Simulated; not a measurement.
Entries from a set of simulations; values are calculated unless marked as measured.

## Simulated STM of 2H-TaSSe, 3 layers, 2H stacking

The cell holds 9 atoms: 3 Se, 3 Ta and 3 S. Cell: a = 3.377 Å, b = 3.377 Å, c = 32.799 Å, α = 90.0°, β = 90.0°, γ = 120.0°. Vacuum lies along c.

| Property | Result |
| --- | --- |
| method | plane-wave DFT, PBE-D4, built-in PAW; Tersoff-Hamann images (and 1 further level or step) |
| program | unnamed code |
| settings of one run | cutoff 420 eV, 24×24×1 k-mesh, Fermi-Dirac occupations, smearing width 0.05 eV, surface 2H-TaSSe, 3 layers, 2H stacking, biases (-1, -1.5, -2.5, 1, 1.5, 2.5) V, heights (2.5, 4) Å |
| cost | 4 runs, 5.8 min in all on 4 threads of Arm Neoverse V2, shared host (the runs of this entry) |
| notes | The program’s warnings: xc potential rough in thin density. The first relaxation ran with spin and lost its moment, and the later runs have none; other magnetic states were not tried. Spin-orbit coupling is left out, which matters for the bands of elements this heavy. |
| work function | 5.73 eV |
| filled states, sample bias -1 V, setpoint the mean density at 2.5 Å | corrugation 0.69 Å, highest over S |
| filled states, sample bias -1 V, setpoint the mean density at 4 Å | corrugation 0.23 Å, highest over S |
| filled states, sample bias -1.5 V, setpoint the mean density at 2.5 Å | corrugation 0.79 Å, highest over S |
| filled states, sample bias -1.5 V, setpoint the mean density at 4 Å | corrugation 0.25 Å, highest over S |
| filled states, sample bias -2.5 V, setpoint the mean density at 2.5 Å | corrugation 0.79 Å, highest over S |
| filled states, sample bias -2.5 V, setpoint the mean density at 4 Å | corrugation 0.26 Å, highest over S |
| empty states, sample bias +1 V, setpoint the mean density at 2.5 Å | corrugation 0.63 Å, highest over S |
| empty states, sample bias +1 V, setpoint the mean density at 4 Å | corrugation 0.11 Å, highest over S |
| empty states, sample bias +1.5 V, setpoint the mean density at 2.5 Å | corrugation 0.62 Å, highest over S |
| empty states, sample bias +1.5 V, setpoint the mean density at 4 Å | corrugation 0.10 Å, highest over S |
| empty states, sample bias +2.5 V, setpoint the mean density at 2.5 Å | corrugation 0.58 Å, highest over S |
| empty states, sample bias +2.5 V, setpoint the mean density at 4 Å | corrugation 0.099 Å, highest over S |

The bright spots lie over S in the filled states and over S in the empty states, with corrugations from 0.099 to 0.79 Å. Between 3 and 5 Å the density falls as exp(−2κz) with κ from 1.14 to 1.46 Å⁻¹, so the current drops by a factor of 9.8 to 18 per ångström.

[Hosts, paths, dates, database ids (printed as entryN), source tags and the programs' standing remarks are cut or masked in the printed files.]
